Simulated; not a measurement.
**KCl (Fm-3m):Al_K (+2), local modes and isotope shifts**

Aim: the vibrational modes that Al_K brings to KCl (Fm-3m) at charge +2. Model: a cell of 64 host atoms with 1 K taken out and 1 Al put in, relaxed beforehand.

Method: plane-wave PAW DFT, PBE; finite-displacement force constants among the atoms nearest to a defect, the others at rest; PAW set soft_1.

## (1) The structure

The cell holds 64 atoms: 31 K, 32 Cl and 1 Al. Cell: a = 12.757 Å, b = 12.757 Å, c = 12.757 Å, α = 90.0°, β = 90.0°, γ = 90.0°. It derives from KCl (space group Fm-3m). Nearest the centre at fractional (0.500, 0.500, 0.500): Al57 at 0.01 Å, Cl61 at 2.38 Å, Cl31 at 2.39 Å, Cl46 at 2.39 Å, Cl62 at 2.39 Å, Cl63 at 2.39 Å, Cl53 at 2.39 Å, K27 at 4.54 Å. The cell carries charge +2.

The cell's shortest repeat is 12.8 Å.

## (2) Vibrational modes, charge +2

Displacing only the atoms next to the defect is far cheaper than the whole cell and serves for modes that stay there; each atom costs up to six self-consistent solves.

The 7 atoms nearest to the defect's starting centre are displaced in turn, the others stay at rest.

phon.qp2/input.yaml reads:

```yaml
crystal:
  lattice:
    - [12.75714226, 0.0, 0.0]
    - [0.0, 12.75714226, 0.0]
    - [0.0, 0.0, 12.75714226]
  atoms:
    - { symbol: K, position: [7.909138e-05, 6.453657e-05, -0.00028198279] }
    - { symbol: K, position: [4.328128e-05, 0.24827508994, 0.24795187162] }
    - { symbol: K, position: [0.24830964018, 8.425365e-05, 0.24793870161] }
    - { symbol: K, position: [0.24827972376, 0.24827595605, -0.00025408648] }
    - { symbol: Cl, position: [5.036636e-05, 2.692264e-05, 0.25176676549] }
    - { symbol: Cl, position: [6.500276e-05, 0.25218802416, -0.00030707097] }
    - { symbol: Cl, position: [0.25222393787, 5.664141e-05, -0.00020483985] }
    - { symbol: Cl, position: [0.25290919245, 0.25295149705, 0.25272262704] }
    - { symbol: K, position: [0.00016661588, 4.024352e-05, 0.49969489522] }
    - { symbol: K, position: [3.369474e-05, 0.24833716316, 0.75145317615] }
    - { symbol: K, position: [0.24833053578, 1.4368e-05, 0.75155722647] }
    - { symbol: K, position: [0.24816400205, 0.24804405472, 0.49968658179] }
    - { symbol: Cl, position: [0.00011684734, 5.190868e-05, 0.74759789855] }
    - { symbol: Cl, position: [7.227404e-05, 0.25698461592, 0.49966233702] }
    - { symbol: Cl, position: [0.25712933871, 7.78526e-06, 0.49970850463] }
    - { symbol: Cl, position: [0.25303196956, 0.25303519161, 0.74670234943] }
    - { symbol: K, position: [0.00013776768, 0.50010992944, -0.000277267] }
    - { symbol: K, position: [7.721588e-05, 0.75183436124, 0.2480281727] }
    - { symbol: K, position: [0.24802616606, 0.50003469335, 0.24777013974] }
    - { symbol: K, position: [0.24829245339, 0.75183780792, -0.0002261631] }
    - { symbol: Cl, position: [0.00015203136, 0.5000554869, 0.25666242523] }
    - { symbol: Cl, position: [9.873156e-05, 0.74796580506, -0.00026341448] }
    - { symbol: Cl, position: [0.25706673439, 0.5000430782, -0.00015571222] }
    - { symbol: Cl, position: [0.25298670794, 0.74712503624, 0.25272579175] }
    - { symbol: K, position: [-0.00021192271, 0.5000033142, 0.49972822367] }
    - { symbol: K, position: [5.984615e-05, 0.75177185357, 0.75148863206] }
    - { symbol: K, position: [0.24821614567, 0.50001768839, 0.75180363483] }
    - { symbol: K, position: [0.2480927229, 0.75199700205, 0.49970932446] }
    - { symbol: Cl, position: [8.631521e-05, 0.500007984, 0.74276343456] }
    - { symbol: Cl, position: [0.0001142508, 0.74301736248, 0.49970027945] }
    - { symbol: Cl, position: [0.31290786187, 0.50004398209, 0.4995370399] }
    - { symbol: Cl, position: [0.25301261738, 0.7469953447, 0.74678327508] }
    - { symbol: K, position: [0.50016804677, 1.499836e-05, -0.0002476555] }
    - { symbol: K, position: [0.50007029978, 0.24788876237, 0.24779124565] }
    - { symbol: K, position: [0.75184864125, 5.7204e-05, 0.24802550616] }
    - { symbol: K, position: [0.75181640622, 0.24823997733, -0.00024624346] }
    - { symbol: Cl, position: [0.5001084995, 6.198754e-05, 0.25678960934] }
    - { symbol: Cl, position: [0.50005535406, 0.25699085392, -0.00016567353] }
    - { symbol: Cl, position: [0.74801238143, -1.454812e-05, -0.00021884395] }
    - { symbol: Cl, position: [0.74712060383, 0.25291683691, 0.25267535295] }
    - { symbol: K, position: [0.50010729162, -0.00046353838, 0.49986743358] }
    - { symbol: K, position: [0.5000338974, 0.24809968979, 0.75179770601] }
    - { symbol: K, position: [0.75184101745, -2.17895e-06, 0.75155110149] }
    - { symbol: K, position: [0.75203051599, 0.24798893825, 0.49972183557] }
    - { symbol: Cl, position: [0.50008086054, -4.662134e-05, 0.74284711929] }
    - { symbol: Cl, position: [0.50013454126, 0.31285758593, 0.4994901088] }
    - { symbol: Cl, position: [0.7431354923, -2.746675e-05, 0.49976220851] }
    - { symbol: Cl, position: [0.74701804755, 0.25292131483, 0.74685998201] }
    - { symbol: K, position: [0.50008585961, 0.50000896517, 0.00151910138] }
    - { symbol: K, position: [0.50008623511, 0.75221384667, 0.24779214668] }
    - { symbol: K, position: [0.75224996474, 0.50003648767, 0.24779236682] }
    - { symbol: K, position: [0.75183624799, 0.75174814573, -0.0001836548] }
    - { symbol: Cl, position: [0.50011058565, 0.50009269264, 0.31228698626] }
    - { symbol: Cl, position: [0.50009156478, 0.74302160439, -0.00010069051] }
    - { symbol: Cl, position: [0.74317768866, 0.50000407444, -0.00017998839] }
    - { symbol: Cl, position: [0.74714050243, 0.74713761521, 0.25271545916] }
    - { symbol: Al, position: [0.50008880311, 0.50001921029, 0.49961500591] }
    - { symbol: K, position: [0.500091012, 0.75181548351, 0.75189736243] }
    - { symbol: K, position: [0.75198929485, 0.49997652593, 0.75178045515] }
    - { symbol: K, position: [0.75212076953, 0.75198774149, 0.49974277951] }
    - { symbol: Cl, position: [0.50015200079, 0.49998745212, 0.6866949991] }
    - { symbol: Cl, position: [0.50010695449, 0.68725351433, 0.49956994423] }
    - { symbol: Cl, position: [0.6873336838, 0.50005418144, 0.49949920327] }
    - { symbol: Cl, position: [0.74707671691, 0.74704838525, 0.74688494476] }
  host:
    repeats: [2, 2, 2]
    atoms:
      - { symbol: K, position: [0.0, 0.0, 0.0] }
      - { symbol: K, position: [0.0, 0.5, 0.5] }
      # ... 6 more atoms of the perfect host
total_charge: 2
basis:
  ecutwfc: 420
  xc_grid: 2
hamiltonian:
  xc: pbe
  pseudopotentials: { kind: paw, paw: { folder: soft_1 } }
kpoints:
  mp_grid: { grid: [1, 1, 1] }
scf:
  occupations: { method: fermi_dirac, width: 0.01 }
  max_iter: 100
output: {}
checkpoint:
  read: "../qp2.relax_smeared.run"
  write: "../phon.qp2.run"
  compress: false
  write_wavefunctions: false
  write_every: 100000
phonons:
  supercell: [1, 1, 1]
  displaced_sites: [30, 45, 52, 56, 60, 61, 62]
```

Started as:

```bash
$ dft run input.yaml --threads 4 --pin off --max-ram 7536MiB --backend cpu --events-out ev --progress --plain --runs-dir out
```

Numbers of over 12 decimals in the logs are rounded to 6 here.

The log of the run:

```text
[... repeated set-up lines and file paths are left out, and long positions are rounded to six places ...]
Engine: dft, aarch64-unknown-linux-gnu
Pseudopotentials: kind: paw
Pseudopotential: K, paw, valence charge 9, recommended cutoff 420 eV (normal), soft_1/K.paw
Pseudopotential: Cl, paw, valence charge 7, recommended cutoff 420 eV (normal), soft_1/Cl.paw
Pseudopotential: Al, paw, valence charge 3, recommended cutoff 420 eV (normal), soft_1/Al.paw
Functional definition: PBE
  parameter kappa = 0.804
  parameter beta = 0.066725
  exchange = pbe_x(kappa = kappa, mu = beta*pi^2/3)
  correlation = pbe_c(beta = beta)
Crystal: 64 atoms, lattice volume = 2076.157 Å³
Basis set: ecut = 420 eV, 40651 PW (Γ), exchange–correlation on 180×180×180 points (8 copies of the dense FFT grid, shifted against one another)
Bands: 316, of which v1, the nominal top of the filled ones, is band 252 counted from 1 (251 counted from 0)
Symmetry: 1 space group operations
k-points: 1
Non-local potential: K, projectors of the file, l = 0: 3, l = 1: 2, l = 2: 2
Non-local potential: Cl, projectors of the file, l = 0: 2, l = 1: 2, l = 2: 1
Non-local potential: Al, projectors of the file, l = 0: 2, l = 1: 2, l = 2: 1
PAW form: soft (Blöchl's): semilocal exchange-correlation on the pseudo side does not see the compensation charge
PAW one-centre angular grid: K, 110 points (default); XC on 64 Gauss nodes
PAW one-centre angular grid: Cl, 110 points (default); XC on 64 Gauss nodes
PAW one-centre angular grid: Al, 110 points (default); XC on 64 Gauss nodes
Initial density: read from a saved state, or passed on in memory by an earlier SCF of this step, an earlier step, the calling program or the single point that the run made first
Initial wavefunctions: those read from a saved state, or passed on in memory by an earlier step or the calling program
Functional: x = pbe(κ = 0.804, μ = 0.219515), c = pbe(β = 0.066725)
iter 1 solved again at ethr=2.22e-12 eV; its pass at ethr=3.10e-3 eV (dr2=1.12e-8 eV) is discarded
SCF iter   1: F=—  HF=-82883.219974 eV  |F-HF|=—  |Δ(HF+E_count)|=         —  Δρ=6.29e-7  dr2=1.12e-8  ethr=2.22e-12  ⟨swp⟩=2.0  Hψ=880  notcnv=0
preconditioner: auto → Resta (q_TF=auto, 2.155 Å⁻¹)  ε∞=2.5  [insulator: Δε(μ)=4.423 eV  Ē_g=13.992 eV  σ=0.010 eV  W_gap=1.00  n_scr=364 (ndim 8)  ℏωp=17.1 eV  f_vac=0.122  D(μ)=0.00/eV (n_scr^D=0)  ε∞_Penn≈2.5]
SCF iter   2: F=—  HF=-82883.219974 eV  |F-HF|=—  |Δ(HF+E_count)|=   2.91e-9  Δρ=2.82e-7  dr2=2.61e-9  ethr=2.22e-12  ⟨swp⟩=2.0  Hψ=401  notcnv=0
SCF iter   3: F=—  HF=-82883.219974 eV  |F-HF|=—  |Δ(HF+E_count)|=   2.74e-9  Δρ=9.95e-8  dr2=4.12e-10  ethr=1.00e-12  ⟨swp⟩=2.0  Hψ=424  notcnv=0
SCF iter   4: F=-82883.219974 eV  HF=-82883.219974 eV  |F-HF|=2.91e-11  |Δ(HF+E_count)|=  5.53e-10  Δρ=2.40e-8  dr2=1.10e-11  ethr=1.00e-12  ⟨swp⟩=4.0  Hψ=1164  notcnv=0
SCF 1 converged in 4 iterations: F = -82883.219974 eV  dr2 = 1.10e-11
[...]
SCF 2 converged in 8 iterations: F = -82883.219964 eV  dr2 = 5.80e-13
[...]
SCF 3 converged in 10 iterations: F = -82883.219957 eV  dr2 = 2.97e-12
[...]
SCF 4 converged in 7 iterations: F = -82883.219966 eV  dr2 = 2.75e-12
[...]
SCF 5 converged in 10 iterations: F = -82883.219967 eV  dr2 = 5.87e-12
[...]
SCF 6 converged in 7 iterations: F = -82883.219971 eV  dr2 = 2.72e-12
[...]
SCF 7 converged in 10 iterations: F = -82883.219963 eV  dr2 = 2.64e-12
[...]
SCF 8 converged in 8 iterations: F = -82883.219952 eV  dr2 = 1.91e-12
[...]
SCF 9 converged in 10 iterations: F = -82883.219949 eV  dr2 = 2.75e-12
[...]
SCF 10 converged in 8 iterations: F = -82883.219953 eV  dr2 = 2.88e-12
[...]
SCF 11 converged in 10 iterations: F = -82883.219948 eV  dr2 = 2.32e-12
[...]
SCF 12 converged in 8 iterations: F = -82883.219944 eV  dr2 = 2.33e-12
[...]
SCF 13 converged in 10 iterations: F = -82883.219956 eV  dr2 = 2.59e-12
[...]
SCF 14 converged in 7 iterations: F = -82883.219967 eV  dr2 = 2.82e-12
[...]
SCF 39 converged in 10 iterations: F = -82883.219959 eV  dr2 = 2.90e-12
[...]
SCF 40 converged in 7 iterations: F = -82883.219966 eV  dr2 = 2.76e-12
[...]
SCF 41 converged in 10 iterations: F = -82883.219968 eV  dr2 = 2.88e-12
[...]
SCF 42 converged in 7 iterations: F = -82883.219972 eV  dr2 = 2.74e-12
[...]
SCF 43 converged in 10 iterations: F = -82883.219962 eV  dr2 = 5.70e-12
SCF converged after 4 iterations
Free energy (F): -82883.219974 eV
Harris-Foulkes:  -82883.219974 eV  (|F-HF|=2.91e-11)
Internal energy: -82883.219974 eV  (E = F + TS)
E sigma→0 (E₀):  -82883.219974 eV
Fermi energy:    2.886792 eV
--- Per-component energies (eV) ---
  E_band       = -4278.940812
  E_kinetic    = 12813.469060
  E_local      = -26853.002690  (includes V_loc(G=0)·N_el)
  E_nonlocal   = 1396.292898
  E_hartree    = 9134.448603
  E_xc         = -7687.463318
  E_vxc        = -8899.167339  (∫ρ·V_xc dr)
  E_paw        = -45805.843103  (= ΣΔE_a)
  E_vpaw       = -1005.433283  (= ΣTr[D̂ρ^β])
  E_aug_tail   = 0.003263  (compensation charges beyond the density's cutoff)
  E_ewald      = -25881.124688
  E_smearing   = -0.000000  (= −TS)
  E_closure    = -0.000000  (closes the sum)
  E_deformation_potential = 18.902919  (in the stress; not in F)
  Σ components = -82883.219974   (vs F -82883.219974, Δ=0.00e0)
--- Forces (eV/Å), atoms counted from 1 ---
  atom   1  K      0.00007999    -0.00011944    -0.00012388
  atom   2  K      0.00019085     0.00113225     0.00088001
  [... 24 atoms left out ...]
  atom  27  K     -0.00421190    -0.00001425     0.00331314
  [... 3 atoms left out ...]
  atom  31  Cl     0.00142957    -0.00023082     0.00170012
  [... 10 atoms left out ...]
  atom  42  K      0.00005228    -0.00404938     0.00346513
  [... 3 atoms left out ...]
  atom  46  Cl    -0.00048634     0.00040387     0.00187066
  [... 6 atoms left out ...]
  atom  53  Cl    -0.00003129    -0.00061193    -0.00113413
  [... 3 atoms left out ...]
  atom  57  Al     0.00048192     0.00093363    -0.00243618
  atom  58  K     -0.00067101     0.00420714     0.00346249
  [... 2 atoms left out ...]
  atom  61  Cl    -0.00074866     0.00050046    -0.00123417
  atom  62  Cl     0.00016770     0.00011818     0.00179903
  atom  63  Cl     0.00041795    -0.00031727     0.00214007
  [... 1 atom left out ...]
  max |Σ_I F_I| component: 2.44e-5 eV/Å
--- Band table (eV) ---
  k-point 0: bands = ["-27.1532", "-27.1527", "-27.1519", "-26.8085", [... 308 left out ...] "8.8873", "8.8875", "8.8877", "8.9771"]
--- Phonons: 42 displaced members + reference (amplitude 0.0025 Å, Σ member SCF iterations 363) ---
  symmetry images taken by strict's conditions (phonons.symmetry_images: auto; settled by no image being taken that strict refuses)
  force constants formed among 7 of 64 sites (Cl 30, Cl 45, Cl 52, Al 56, Cl 60, Cl 61, Cl 62); the other 57 at rest. The modes move the named sites alone.
  the frequencies, the zero-point energy and the sums are of the block with the acoustic sum rule laid on its rows. Row sums over every site: 1.2e-3 eV/Å² at the most
  transpose residual: 5.1e-5 eV/Å²
  largest component of a force at the reference: 2.4e-3 eV/Å on a named site, 4.8e-3 eV/Å on a site at rest
  frequencies among the named sites at Γ of the cell (cm⁻¹): 66.13 66.16 66.17 80.76 80.81 80.87 126.70 126.73 126.74 152.21 152.25 169.55 169.56 169.59 196.06 196.06 196.08 250.48 299.11 299.23 299.29
  unstable modes among the named sites: 0
  frequencies as built, with no sum rule (cm⁻¹): 66.11 66.13 66.14 80.75 80.80 80.86 126.69 126.73 126.74 152.19 152.23 169.55 169.55 169.59 196.04 196.05 196.07 250.47 299.11 299.22 299.29
  zero-point energy: 0.208948 eV/cell   skipped modes (ω ≤ 0): 0
  not written: the harmonic force-constant file, the file of eigenvectors (these modes' are written with the force constants), the density of states and the dispersion, which are of every site
```

The job ended after 12 min (4 threads of Arm Neoverse V1, shared host; peak memory 2.3 GiB).

Frequencies (cm⁻¹): 66, 66, 66, 81, 81, 81, 127, 127, 127, 152, 152, 170, 170, 170, 196, 196, 196, 250, 299, 299, 299.

The highest modes, neighbours within 0.3 cm⁻¹ together, with the atoms that hold the largest share of the mass-weighted motion:

```csv
mode (cm⁻¹),modes,mostly on,share
299,3,Al57,0.84
250,1,6 Cl atoms,1.00
196,3,6 Cl atoms,0.97
170,3,6 Cl atoms,1.00
152,2,6 Cl atoms,1.00
```

Displacements in the mode at 299 cm⁻¹ (one member of the set), the longest set to 1:

| atom | x | y | z |
| --- | --- | --- | --- |
| Al57 | 0.01 | -1.00 | 0.06 |
| Cl46 | 0.00 | 0.25 | 0.00 |
| Cl62 | 0.00 | 0.25 | 0.00 |
| Cl61 | 0.00 | 0.07 | -0.02 |
| Cl53 | 0.00 | 0.07 | -0.01 |
| Cl31 | 0.00 | 0.07 | 0.00 |
| Cl63 | 0.00 | 0.07 | 0.00 |

The same force constants with one atom's mass changed (harmonic; one of equivalent atoms and modes; a selection: the three modes with most weight on each atom were tried, and rows pass where the shift fits the atom's share).

| atom | mass (u) | new mass (u) | mode (cm⁻¹) | with the new mass (cm⁻¹) | old over new |
| --- | --- | --- | --- | --- | --- |
| Cl61 | 35.450 | 36.966 | 170 | 169 | 1.005 |
| Cl46 | 35.450 | 36.966 | 152 | 151 | 1.007 |
| Cl31 | 35.450 | 36.966 | 81 | 80 | 1.006 |

## (3) Summary of results

```json
{
  "atoms displaced": "7",
  "highest modes": "299 (3 modes), 250, 196 (3 modes), 170 (3 modes) cm⁻¹",
  "highest mode lies on": "Al57, share 0.84"
}
```

**Reading.** The highest mode among the displaced atoms lies at 299 cm⁻¹, with a share of 0.84 on Al57. More than 3 % above the host's highest zone-centre mode (197 cm⁻¹, from a linear-response run of the host's unit cell, which may be at another functional or a lower cutoff, so it is good to some per cent) lie 299 cm⁻¹ (3 modes, Al57), 250 cm⁻¹ (6 Cl atoms). A mode above the host's spectrum can't spread into the crystal, and holding atoms can only lower the highest mode, so that one is local unless the host has higher modes off the zone centre. In the relaxed cell the nearest neighbours of Al57 are Cl61 at 2.39 Å, Cl46 at 2.39 Å and Cl31 at 2.39 Å. Limits: harmonic modes at zero temperature, the far atoms held, one cell of 64 atoms sampled at the zone centre, and PBE's own bond lengths, which move frequencies by a few per cent.

[Logs are printed without paths, hosts, clocks, repeated set-up lines and the standing remarks that a program may print on its own settings, such as how far it seeks lower states.]

[Hosts, paths, dates, database ids (printed as entryN), source tags and the programs' standing remarks are cut or masked in the printed files.]

[For some hosts the program warned that the k-mesh of the response run may be too coarse for force constants and the static dielectric constant; such warnings are not shown here.]
